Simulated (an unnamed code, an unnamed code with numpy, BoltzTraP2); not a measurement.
# Strain and the band edges of TiGe (invented, zincblende type), part 2 of 2

Wanted: volume and shear deformation potentials of TiGe (invented, zincblende type), with elastic constants from the same runs. The cell was relaxed beforehand at this level; its volume lies 33.8 % under that of the starting entry.

unnamed code; DFT LDA, scalar-relativistic, plane waves, PAW.

So far. Step 7 (Strained cell: along z, -0.5 %): The run ends at a pressure of 0.35 GPa.

## (8) Strained cell: shear along [111], +0.5 % (continued)

From the run's Fermi level; bands 1 to 13 are filled. Levels at the listed points:

| k1 | k2 | k3 | band 11 (eV) | band 12 (eV) | band 13 (eV) | band 14 (eV) | band 15 (eV) | band 16 (eV) |
| --- | --- | --- | --- | --- | --- | --- | --- | --- |
| 0 | 0.5 | 0.5 | -2.94 | -0.1233 | -0.0364 | 0.0364 | 1.369 | 1.727 |
| 0.5 | 0 | 0.5 | -2.94 | -0.1233 | -0.0364 | 0.0364 | 1.369 | 1.727 |
| 0.5 | 0.5 | 0 | -2.94 | -0.1233 | -0.0364 | 0.0364 | 1.369 | 1.727 |
| 0 | 0.5 | 0.5 | -2.94 | -0.1233 | -0.0364 | 0.0364 | 1.369 | 1.727 |
| 0.5 | 0 | 0.5 | -2.94 | -0.1233 | -0.0364 | 0.0364 | 1.369 | 1.727 |
| 0.5 | 0.5 | 0 | -2.94 | -0.1233 | -0.0364 | 0.0364 | 1.369 | 1.727 |

The relaxation ends 1.4 meV an atom lower, with a largest force component of 0.0019 eV/Å.

## (9) Strained cell: shear along [111], -0.5 %

The same strain reversed: the difference of the two runs gives the linear term.

The cell differs from the one that the last finished run ended in (a 4.048 → 4.007 Å, b 4.048 → 4.007 Å, c 4.048 → 4.007 Å, α 59.3 → 60.7°, β 59.3 → 60.7°, γ 59.3 → 60.7°).

The input, input.yaml:

```yaml
crystal:
  lattice:
    - [-0.0284776368, 2.8335248598, 2.8335248598]
    - [2.8335248598, -0.0284776368, 2.8335248598]
    - [2.8335248598, 2.8335248598, -0.0284776368]
  atoms:
    - { symbol: Ti, position: [0.0, 0.0, 0.0] }
    - { symbol: Ge, position: [0.75, 0.75, 0.75] }
kpoints:
  mp_grid: { grid: [8, 8, 8] }
hamiltonian:
  xc: lda
scf:
  occupations: { method: gaussian, width: 0.01 }
  n_extra_bands: 7
output:
  forces: true
  stress: true
  eigenvalues: true
  eigenstates:
    kpoints:
      - [0.0, 0.5, 0.5]
      - [0.5, 0.0, 0.5]
      - [0.5, 0.5, 0.0]
      - [0.0, 0.5, 0.5]
      - [0.5, 0.0, 0.5]
      - [0.5, 0.5, 0.0]
  write_potential: true
  volumetric_format: npy
relax:
  adjacent_minimum: "off"
  f_tol: 0.002
  max_steps: 30
```

Started as:

```bash
dft run input.yaml --threads 2 --pin off --max-ram 5120MiB --backend cpu --events-out ev --progress --plain --runs-dir out
```

Numbers of over 12 decimals in the logs are rounded to 6 here.

Log:

```text
[...]
Crystal: 2 atoms, lattice volume = 46.186 Å³
Basis set: ecut = 420 eV, 905 PW (Γ)
Bands: 20, of which v1, the nominal top of the filled ones, is band 13 counted from 1 (12 counted from 0)
Symmetry: 6 space group operations
[...]
k-points: 65 of 512 (time reversal used)
[...]
k-point 64: bands = [... 9 lower, 0.1340, 4.9207, 6.7916, 6.7916, 8.9310, 8.9310, 9.2344, 12.0590, ... 3 higher]
--- Relaxed structure (4 steps of the walk, 4 accepted, 0 SCFs on fresh bases) ---
  F+E_penalty+E_count = -6665.07130744 eV   max|allowed force component| = 1.660e-3 eV/Å
  atoms:
    - { symbol: Ti, position: [0.00151894, 0.00151894, 0.00151894] }
    - { symbol: Ge, position: [0.748481, 0.748481, 0.748481] }
[key lines of the parts left out:]
SCF converged after 6 iterations
Free energy (F): -6665.071307 eV
Fermi energy:    7.716568 eV
P = ⅓ Tr σ = -0.0463 GPa (-0.463 kbar)
```

It took 11 s on 2 threads of Arm Neoverse V2, shared host; peak memory 0.43 GiB; 21 s of CPU time.

From the run's Fermi level; bands 1 to 13 are filled. Levels at the listed points:

| k1 | k2 | k3 | band 11 (eV) | band 12 (eV) | band 13 (eV) | band 14 (eV) | band 15 (eV) | band 16 (eV) |
| --- | --- | --- | --- | --- | --- | --- | --- | --- |
| 0 | 0.5 | 0.5 | -2.934 | -0.1076 | -0.0524 | 0.0524 | 1.375 | 1.733 |
| 0.5 | 0 | 0.5 | -2.934 | -0.1076 | -0.0524 | 0.0524 | 1.375 | 1.733 |
| 0.5 | 0.5 | 0 | -2.934 | -0.1076 | -0.0524 | 0.0524 | 1.375 | 1.733 |
| 0 | 0.5 | 0.5 | -2.934 | -0.1076 | -0.0524 | 0.0524 | 1.375 | 1.733 |
| 0.5 | 0 | 0.5 | -2.934 | -0.1076 | -0.0524 | 0.0524 | 1.375 | 1.733 |
| 0.5 | 0.5 | 0 | -2.934 | -0.1076 | -0.0524 | 0.0524 | 1.375 | 1.733 |

The relaxation ends 1.6 meV an atom lower, with a largest force component of 0.0017 eV/Å.

## (10) Deformation potentials

Levels of different cells share no zero. Differences between bands need none; single edges are taken against the potential at the nuclei and a deep semicore band.

This step: DFT LDA, scalar-relativistic, plane waves, PAW (unnamed code with numpy post-processing).

This step gave:

```
bulk modulus                            : 70.4 GPa
conduction volume potential             : 2.951 eV, from the deepest semicore band
valence volume potential                : 1.436 eV, from the deepest semicore band
C11                                     : 61.3 GPa
C12                                     : 75 GPa
C44                                     : -19.7 GPa
volume deformation potential of the gap : 1.515 eV, dE_gap/dlnV
pressure coefficient of the gap         : -21.5 meV/GPa
```

Central differences at +-0.005; hydro per unit volume strain; trig: xy = yz = xz; mean over a degenerate set; potential at the nuclei: smooth potential under a Gaussian of 0.2 Å, mean over atoms; neither reference gives absolute potentials. Deformation, by row:

| strain | band | point | kx (Å⁻¹) | ky (Å⁻¹) | kz (Å⁻¹) | dE/d(strain), from the electrostatic potential at the nuclei (eV) | the same from the deepest semicore band (eV) | lowest branch less the mean (eV) | highest branch less the mean (eV) |
| --- | --- | --- | --- | --- | --- | --- | --- | --- | --- |
| hydro | conduction | X | -1.103 | 0 | 0 | 2.161 | 2.951 | - | - |
| hydro | valence | X | -1.103 | 0 | 0 | 0.646 | 1.436 | 0 | 0 |
| zz | conduction | X | -1.103 | 0 | 0 | 3.152 | 3.948 | - | - |
| zz | conduction | X | 0 | 0 | -1.103 | 0.159 | 0.955 | - | - |
| zz | valence | X | -1.103 | 0 | 0 | -0.798 | -0.002 | -1.504 | 1.504 |
| zz | valence | X | 0 | 0 | -1.103 | 3.513 | 4.309 | 0 | 0 |
| trig | conduction | X | -1.103 | 0 | 0 | -1.13 | -1.057 | - | - |
| trig | valence | X | -1.103 | 0 | 0 | 0.481 | 0.554 | -7.101 | 7.101 |

One per cent more volume, by uniform scaling, moves the gap of 0.10 eV by +15 meV.

## (11) Summary of results

| Quantity | Value |
| --- | --- |
| bulk modulus | 70.4 GPa |
| conduction volume potential | 2.951 eV, from the deepest semicore band |
| valence volume potential | 1.436 eV, from the deepest semicore band |
| C11 | 61.3 GPa |
| C12 | 75 GPa |
| C44 | -19.7 GPa |
| volume deformation potential of the gap | 1.515 eV, dE_gap/dlnV |
| pressure coefficient of the gap | -21.5 meV/GPa |

The gap changes by 1.51 eV per unit of uniform volume strain, and by -22 meV per GPa of hydrostatic pressure. Uniform shrinking of the cell narrows the gap. Differences between bands need no reference. Shifts of a single edge depend on the reference, and neither one used here is absolute. Spin–orbit coupling is left out, which can shift and split bands of the heavier elements. The structure was built on a prototype and is not known to exist; its stability against other structures was not tested. An elastic constant combination is negative: this structure is mechanically unstable. The gap is so small that the bands are nearly linear at the steps used, so light masses are not given.

[Launcher and loader lines and one remark on files are left out of these logs.]

[Logs are printed without paths, hosts, clocks, repeated set-up lines and the standing remarks that a program may print on its own settings, such as how far it seeks lower states.]

[Hosts, paths, dates, database ids (printed as entryN), source tags and the programs' standing remarks are cut or masked in the printed files.]
